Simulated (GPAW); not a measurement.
Records of electronic-structure calculations.

```cif
data_tasi2as4
_symmetry_space_group_name_H-M 'P 1'
_symmetry_Int_Tables_number 1
_cell_length_a 3.6873
_cell_length_b 3.6873
_cell_length_c 24.0183
_cell_angle_alpha 90.000
_cell_angle_beta 90.000
_cell_angle_gamma 120.000
_cell_volume 282.80
loop_
_atom_site_label
_atom_site_type_symbol
_atom_site_fract_x
_atom_site_fract_y
_atom_site_fract_z
_atom_site_occupancy
As1 As 0.00000 0.00000 0.29144 1
Si2 Si 0.33333 0.66667 0.33716 1
As3 As 0.33333 0.66667 0.43634 1
Ta4 Ta 0.00000 0.00000 0.50000 1
As5 As 0.33333 0.66667 0.56366 1
Si6 Si 0.33333 0.66667 0.66284 1
As7 As 0.00000 0.00000 0.70856 1
_calc_subject 'Work function of TaSi2As4 monolayer at several levels'
_calc_method 'GPAW, PAW setups; slab in vacuum (and 2 further levels or steps)'
_calc_program 'GPAW 26.7.0'
_calc_settings_of_one_run 'mode pw, cutoff 400 eV, PBE, k mesh (9, 9), fermi-dirac smearing, smearing width 0.05 eV, nbands 200, dipole on, probe 4.8 Å, vac 7 Å, collinear spin, starting moments 0 0 0 1 0 0 0 μB'
_calc_cost '9 runs, 60 min in all on 1 thread of Intel Xeon Platinum 8375C at 2.90GHz (Ice Lake), shared host (the runs of this entry)'
_calc_notes 'One magnetic start was tried; another order may lie lower. The layer’s cell and atoms come from the relaxation; spin-orbit coupling and temperature are left out.'
_calc_work_function_upper_and_lower_face '4.900 and 4.915 eV'
_calc_dipole_along_the_normal '8.6e-4 e Å'
```

[Logs are printed without paths, hosts, clocks, repeated set-up lines and the standing remarks that a program may print on its own settings, such as how far it seeks lower states.]

[Hosts, paths, dates, database ids (printed as entryN), source tags and the programs' standing remarks are cut or masked in the printed files.]
